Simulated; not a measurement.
# Scatterers in a linear Sb chain, part 2 of 5

Which defect blocks the current most, and in which spin?

DFT PBE, plane waves, PAW; relaxation of a chain's period (the session's first sound run).

So far. Step 2 (The relaxed wire): The cell's length comes to 2.736 Å with no moment.

## Step 3: The wire at its relaxed period

This step: DFT PBE, plane waves, PAW; channels and complex bands of a perfect chain.

At the relaxed period the Bloch states of the perfect chain are found at each energy: those that move forward count the open channels, and those that decay describe how a disturbance dies away inside the wire itself. An energy step of 0.035 eV is under the 0.039 eV that the program asks for its thermal average at 300 K.

input.yaml

```yaml
crystal:
  lattice:
    - [7.5, 0.0, 0.0]
    - [0.0, 7.5, 0.0]
    - [0.0, 0.0, 2.7359192803]
  atoms:
    - { symbol: Sb, position: [0.5, 0.5, 0.0] }
kpoints:
  mp_grid: { grid: [1, 1, 30] }
scf:
  occupations: { method: fermi_dirac, width: 0.05 }
hamiltonian:
  xc: pbe
output:
  transmission:
    e_range: [-2, 2]
    de: 0.035
    kmesh: [1, 1]
    reduced_basis: true
    leads: [[0, 0]]
```

The run is started by

```
> dft run input.yaml --threads 4 --pin off --max-ram 8192MiB --backend cpu --events-out ev --progress --plain --runs-dir out
```

Numbers of over 12 decimals in the logs are rounded to 6 here.

What it wrote:

```text
[...]
Crystal: 1 atoms, lattice volume = 153.895 Å³
Basis set: ecut = 420 eV, 3057 PW (Γ)
Bands: 12, of which v1, the nominal top of the filled ones, is band 8 counted from 1 (7 counted from 0)
Symmetry: 16 space group operations
[...]
k-points: 16 of 30
[...]
SCF iter   1: F=—  HF=-6483.326384 eV  |F-HF|=—  |Δ(HF+E_count)|=         —  Δρ=1.80e-3  dr2=9.67e-3  ethr=1.77e-3  ⟨swp⟩=6.4  Hψ=1384  notcnv=0
[...]
SCF iter   6: F=-6483.322953 eV  HF=-6483.322953 eV  |F-HF|=2.29e-10  |Δ(HF+E_count)|=   2.24e-8  Δρ=3.56e-7  dr2=1.66e-10  ethr=5.41e-10  ⟨swp⟩=3.1  Hψ=865  notcnv=0
SCF 1 converged in 6 iterations: F = -6483.322953 eV  dr2 = 1.66e-10
[...]
transmission: 4 of 24 steps passed
transmission: 8 of 24 steps passed
[...]
transmission: 24 of 24 steps passed
SCF converged after 6 iterations
Free energy (F): -6483.322953 eV
[...]
Internal energy: -6483.319641 eV  (E = F + TS)
E sigma→0 (E₀):  -6483.321297 eV
Entropy (-TS):   -0.003312 eV (-3.312 meV/atom)
Fermi energy:    -2.002983 eV
[...]
--- Band table (eV; the first three rows and the last of 16) ---
  k-point 0: bands = [... 4 lower, -30.6011, -12.3146, -3.6455, -3.6455, 1.2831, 2.6866, 3.9032, 4.5979]
  k-point 1: bands = [... 4 lower, -30.6031, -12.2920, -3.6216, -3.6216, 1.3046, 2.7084, 3.9246, 4.6203]
  k-point 2: bands = [... 4 lower, -30.6088, -12.2241, -3.5499, -3.5499, 1.3692, 2.7740, 3.9886, 4.6876]
  k-point 15: bands = [... 4 lower, -30.4899, -7.6484, -6.0399, 0.0154, 0.0154, 4.2545, 4.2545, 6.1295]
--- Transmission ---
  basis      : 497 plane waves across, 4 finite elements along
  points     : 1, standing for a mesh of 1 x 1
  filling    : by the input's occupations and mesh, since the crystals that have channels conduct as metals do. If one of these is a semiconductor, that mesh has misplaced its level
  energies   : 115 from -2.000000 to 1.990000 eV about the Fermi level, 0.035000 eV apart; the leads are filled to 0.000000 eV, and channels, transmission and decay are at -0.005000 eV
  crystal 0  : Sb1, at the sites [0, 0], period 2.7359 Å: whole cells are its period
    offset         : up to 0.0000 Å between an atom of the period and one for which it stands
    filled         : 12.3 meV under the level at which it is neutral
    channels       : 3.000000e0 a spin
    conductance    : 4.1323e14 S/m² at 300 K; may be off by some 0.0 % by where its bands' edges are placed, 0.0 % from the distance to neutral
```

Run time: 8.8 s. Hardware: 4 threads of Arm Neoverse V1, shared host; peak memory 0.47 GiB; 30 s of CPU time.

Numbers from this step:

| Quantity | Value |
| --- | --- |
| energy at zero smearing | -6483.3213 eV |
| channels at the energy nearest the Fermi level, one spin | 3 |
| conductance of the lead as this run defines it | 3.000 G₀ |
| band gap | 0 eV |

Open channels of the lead, one spin against energy, zero at the Fermi level:

energy (eV), open channels of the lead, one spin and a bar from the least value:
```
   -2.000       1.00 
   -1.790       1.00 
   -1.615       3.00 ##############################
   -1.405       3.00 ##############################
   -1.195       3.00 ##############################
   -0.985       3.00 ##############################
   -0.810       3.00 ##############################
   -0.600       3.00 ##############################
   -0.390       3.00 ##############################
   -0.215       3.00 ##############################
   -0.005       3.00 ##############################
    0.205       3.00 ##############################
    0.415       3.00 ##############################
    0.590       3.00 ##############################
    0.800       3.00 ##############################
    1.010       3.00 ##############################
    1.185       3.00 ##############################
    1.395       3.00 ##############################
    1.605       3.00 ##############################
    1.815       3.00 ##############################
```

The slowest values at each energy, most degenerate partners merged, listed up to 1.5 1/Å. Im kz of the slowest decaying states against energy, zero at the Fermi level:

| energy (eV) | decay 1 (Å⁻¹) | decay 2 (Å⁻¹) | decay 3 (Å⁻¹) | decay 4 (Å⁻¹) |
| --- | --- | --- | --- | --- |
| -2.000 | 0.294 | 1.19 | 1.34 | 1.46 |
| -1.790 | 0.189 | 1.17 | 1.32 | 1.45 |
| -1.615 | 1.15 | 1.30 | 1.43 | 1.44 |
| -1.405 | 1.12 | 1.28 | 1.41 | 1.42 |
| -1.195 | 1.10 | 1.26 | 1.40 | 1.40 |
| -0.985 | 1.07 | 1.23 | 1.38 | 1.38 |
| -0.810 | 1.05 | 1.21 | 1.36 | 1.36 |
| -0.600 | 1.02 | 1.19 | 1.34 | 1.34 |
| -0.390 | 0.995 | 1.17 | 1.31 | 1.32 |
| -0.215 | 0.971 | 1.15 | 1.30 | 1.31 |
| -0.005 | 0.942 | 1.12 | 1.27 | 1.29 |
| 0.205 | 0.911 | 1.10 | 1.25 | 1.27 |
| 0.415 | 0.880 | 1.07 | 1.23 | 1.25 |
| 0.590 | 0.852 | 1.05 | 1.21 | 1.23 |
| 0.800 | 0.818 | 1.02 | 1.18 | 1.21 |
| 1.010 | 0.783 | 0.993 | 1.16 | 1.19 |
| 1.185 | 0.752 | 0.969 | 1.14 | 1.17 |
| 1.395 | 0.714 | 0.940 | 1.11 | 1.15 |
| 1.605 | 0.673 | 0.909 | 1.09 | 1.13 |
| 1.815 | 0.630 | 0.878 | 1.06 | 1.10 |

By hand: the program gives 4.1323 × 10^14 S/m² over the cell's cross-section of 56.25 Å² = 5.625 × 10^-19 m², so one cell conducts 2.324 × 10^-4 S. Divided by G0 = 2e²/h = 7.748 × 10^-5 S this is 3.00 G0, a resistance of 4.30 kΩ.

At the computed energy nearest the Fermi level there are 3 channels a spin, and the thermal average gives 3.00 G₀.

## Step 4: Relaxation of the scattering region, 14 atoms, defect HH set into the chain

This step: DFT PBE, plane waves, PAW; relaxation of a junction in a chain, ends held.

System of this step: linear Sb chain, HH set into the chain. The cell holds 14 atoms: 12 Sb and 2 H. Cell: a = 7.500 Å, b = 7.500 Å, c = 34.326 Å, α = 90.0°, β = 90.0°, γ = 90.0°. Regions: held atoms, 7 atoms (7 Sb); free atoms, 7 atoms (5 Sb and 2 H). Vacuum lies along a and b. The structure's axis is c.

7 atoms at the defect are free to relax, while 7 stay where the perfect chain has them, so that the ends still repeat as a lead.

input.yaml

```yaml
crystal:
  lattice:
    - [7.5, 0.0, 0.0]
    - [0.0, 7.5, 0.0]
    - [0.0, 0.0, 34.3256313635]
  atoms:
    - { symbol: Sb, position: [0.5, 0.5, 0.0] }
    - { symbol: Sb, position: [0.5, 0.5, 0.079704849] }
    - { symbol: Sb, position: [0.5, 0.5, 0.159409699] }
    - { symbol: Sb, position: [0.5, 0.5, 0.239114548] }
    - { symbol: Sb, position: [0.5, 0.5, 0.318819398] }
    - { symbol: Sb, position: [0.5, 0.5, 0.398524247] }
    - { symbol: Sb, position: [0.5, 0.5, 0.478229097] }
    - { symbol: Sb, position: [0.5, 0.5, 0.601475753] }
    - { symbol: Sb, position: [0.5, 0.5, 0.681180602] }
    - { symbol: Sb, position: [0.5, 0.5, 0.760885452] }
    - { symbol: Sb, position: [0.5, 0.5, 0.840590301] }
    - { symbol: Sb, position: [0.5, 0.5, 0.920295151] }
    - { symbol: H, position: [0.5, 0.5, 0.525278486] }
    - { symbol: H, position: [0.5, 0.5, 0.550041323] }
kpoints:
  mp_grid: { grid: [1, 1, 2] }
scf:
  occupations: { method: fermi_dirac, width: 0.05 }
hamiltonian:
  xc: pbe
relax:
  constraints: [{ sites: [0, 1, 2, 3, 9, 10, 11] }]
  f_tol: 0.03
  max_steps: 40
```

What it wrote:

```text
[...]
Crystal: 14 atoms, lattice volume = 1930.817 Å³
Basis set: ecut = 420 eV, 37715 PW (Γ), exchange–correlation on 108×108×480 points (8 copies of the dense FFT grid, shifted against one another)
Bands: 110, of which v1, the nominal top of the filled ones, is band 91 counted from 1 (90 counted from 0)
Symmetry: 8 space group operations
[...]
k-points: 2
[...]
SCF iter   1: F=—  HF=-77829.002917 eV  |F-HF|=—  |Δ(HF+E_count)|=         —  Δρ=2.85e-3  dr2=9.04e-1  ethr=1.77e-3  ⟨swp⟩=6.5  Hψ=855  notcnv=0  defer=5
[...]
SCF iter   7: F=-77828.921511 eV  HF=-77828.921513 eV  |F-HF|=2.20e-6  |Δ(HF+E_count)|=   2.02e-6  Δρ=6.51e-6  dr2=3.17e-6  ethr=1.24e-8  ⟨swp⟩=5.0  Hψ=687  notcnv=0
SCF 1 converged in 7 iterations: F = -77828.921511 eV  dr2 = 3.17e-6
[...]
relax step   1: F+E_penalty+E_count = -77828.92151083 eV  Δ(F+E_penalty+E_count) = +0.000e0 eV  max|allowed force component| = 5.036e0 eV/Å  Δτ_max = 0.0000 Å  (7 SCF iters, dr2 threshold 2.25e-5 eV, accepted)
[...]
SCF iter   6: F=-77829.830280 eV  HF=-77829.830338 eV  |F-HF|=5.76e-5  |Δ(HF+E_count)|=   8.03e-6  Δρ=2.41e-5  dr2=6.89e-5  ethr=5.49e-8  ⟨swp⟩=4.0  Hψ=823  notcnv=0
SCF 2 converged in 6 iterations: F = -77829.830280 eV  dr2 = 6.89e-5
relax step   2: F+E_penalty+E_count = -77829.83028036 eV  Δ(F+E_penalty+E_count) = -9.088e-1 eV  max|allowed force component| = 1.566e0 eV/Å  Δτ_max = 0.1948 Å  (6 SCF iters, dr2 threshold 1.00e-4 eV, accepted)
[...]
SCF iter   6: F=-77830.083887 eV  HF=-77830.083953 eV  |F-HF|=6.65e-5  |Δ(HF+E_count)|=   3.22e-5  Δρ=2.64e-5  dr2=8.11e-5  ethr=5.49e-8  ⟨swp⟩=4.0  Hψ=716  notcnv=0
SCF 3 converged in 6 iterations: F = -77830.083887 eV  dr2 = 8.11e-5
relax step   3: F+E_penalty+E_count = -77830.08388674 eV  Δ(F+E_penalty+E_count) = -2.536e-1 eV  max|allowed force component| = 1.311e0 eV/Å  Δτ_max = 0.1942 Å  (6 SCF iters, dr2 threshold 1.00e-4 eV, accepted)
[...]
relax step   4: F+E_penalty+E_count = -77830.15697725 eV  Δ(F+E_penalty+E_count) = -7.309e-2 eV  max|allowed force component| = 4.066e-1 eV/Å  Δτ_max = 0.0638 Å  (5 SCF iters, dr2 threshold 1.00e-4 eV, accepted)
[...]
relax step   5: F+E_penalty+E_count = -77830.17182566 eV  Δ(F+E_penalty+E_count) = -1.485e-2 eV  max|allowed force component| = 9.418e-2 eV/Å  Δτ_max = 0.0270 Å  (5 SCF iters, dr2 threshold 1.59e-5 eV, accepted)
SCF iter   1: F=—  HF=-77830.173158 eV  |F-HF|=—  |Δ(HF+E_count)|=         —  Δρ=1.43e-4  dr2=9.78e-4  ethr=1.87e-5  ⟨swp⟩=3.0  Hψ=378  notcnv=0  defer=14
[...]
SCF iter   6: F=-77830.172785 eV  HF=-77830.172785 eV  |F-HF|=2.18e-8  |Δ(HF+E_count)|=   1.31e-9  Δρ=9.59e-7  dr2=4.19e-8  ethr=5.49e-11  ⟨swp⟩=5.0  Hψ=842  notcnv=0
SCF 6 converged in 6 iterations: F = -77830.172785 eV  dr2 = 4.19e-8
relax step   6: F+E_penalty+E_count = -77830.17278507 eV  Δ(F+E_penalty+E_count) = -9.594e-4 eV  max|allowed force component| = 1.347e-2 eV/Å  Δτ_max = 0.0088 Å  (6 SCF iters, accepted)
SCF converged after 6 iterations
Free energy (F): -77830.172785 eV
[...]
Internal energy: -77830.076636 eV  (E = F + TS)
E sigma→0 (E₀):  -77830.124711 eV
Entropy (-TS):   -0.096149 eV (-6.868 meV/atom)
Fermi energy:    -2.038341 eV
[...]
--- Forces (eV/Å), atoms counted from 1 ---
  atom   1  Sb     0.00000000     0.00000000     0.15570883
  atom   2  Sb     0.00000000     0.00000000    -0.12754286
  atom   3  Sb    -0.00000000     0.00000000     0.23427498
  atom   4  Sb    -0.00000000     0.00000000    -1.29376614
  atom   5  Sb     0.00000000     0.00000000     0.01347114
  atom   6  Sb     0.00000000     0.00000000    -0.00812187
  atom   7  Sb     0.00000000     0.00000000    -0.00570537
  atom   8  Sb    -0.00000000     0.00000000     0.01151182
  atom   9  Sb    -0.00000000     0.00000000     0.00474076
  atom  10  Sb     0.00000000     0.00000000     0.76264135
  atom  11  Sb     0.00000000     0.00000000     0.67124779
  atom  12  Sb     0.00000000     0.00000000    -0.41597440
  atom  13  H      0.00000000     0.00000000    -0.01300949
  atom  14  H      0.00000000     0.00000000     0.01051015
  max |Σ_I F_I| component: 1.33e-5 eV/Å
--- Relaxed structure (6 steps of the walk, 6 accepted, 0 SCFs on fresh bases) ---
  F+E_penalty+E_count = -77830.17278507 eV   max|allowed force component| = 1.347e-2 eV/Å
  atoms:
    - { symbol: Sb, position: [0.5, 0.5, 0.0] }
    - { symbol: Sb, position: [0.5, 0.5, 0.079704849] }
    - { symbol: Sb, position: [0.5, 0.5, 0.159409699] }
    - { symbol: Sb, position: [0.5, 0.5, 0.239114548] }
    - { symbol: Sb, position: [0.5, 0.5, 0.315485] }
    - { symbol: Sb, position: [0.5, 0.5, 0.392695] }
    - { symbol: Sb, position: [0.5, 0.5, 0.465779] }
    - { symbol: Sb, position: [0.5, 0.5, 0.611355] }
    - { symbol: Sb, position: [0.5, 0.5, 0.684487] }
    - { symbol: Sb, position: [0.5, 0.5, 0.760885452] }
    - { symbol: Sb, position: [0.5, 0.5, 0.840590] }
    - { symbol: Sb, position: [0.5, 0.5, 0.920295151] }
    - { symbol: H, position: [0.5, 0.5, 0.527369] }
    - { symbol: H, position: [0.5, 0.5, 0.549932] }
```

Elapsed: 31 s, on 4 threads; peak memory 2.4 GiB; 2 min of CPU time.

Relaxation path:

| step | energy less that of the first step (eV) | largest force component (eV/Å) |
| --- | --- | --- |
| 1 | 0.0000 | 5.0360 |
| 2 | -0.9088 | 1.5656 |
| 3 | -1.1624 | 1.3109 |
| 4 | -1.2355 | 0.4066 |
| 5 | -1.2503 | 0.0942 |
| 6 | -1.2513 | 0.0135 |

The run keeps the 8 symmetry operations that it works with, so distortions that break them were not tested.

The atoms that moved most (Å):

| atom | dx | dy | dz | length |
| --- | --- | --- | --- | --- |
| Sb7 | 0.000 | 0.000 | -0.427 | 0.427 |
| Sb8 | 0.000 | 0.000 | 0.339 | 0.339 |
| Sb6 | 0.000 | 0.000 | -0.200 | 0.200 |
| Sb5 | 0.000 | 0.000 | -0.114 | 0.114 |
| Sb9 | 0.000 | 0.000 | 0.114 | 0.114 |
| H13 | 0.000 | 0.000 | 0.072 | 0.072 |

Numbers from this step:

```
energy at zero smearing : -77830.1247 eV
```

The largest force component on a free atom ends at 0.013 eV/Å, under the limit of 0.03. The first H ends nearest to H at 0.77 Å.

(Continued in part 3 of 5.)

[Logs are printed without paths, hosts, clocks, repeated set-up lines and the standing remarks that a program may print on its own settings, such as how far it seeks lower states.]

[Hosts, paths, dates, database ids (printed as entryN), source tags and the programs' standing remarks are cut or masked in the printed files.]
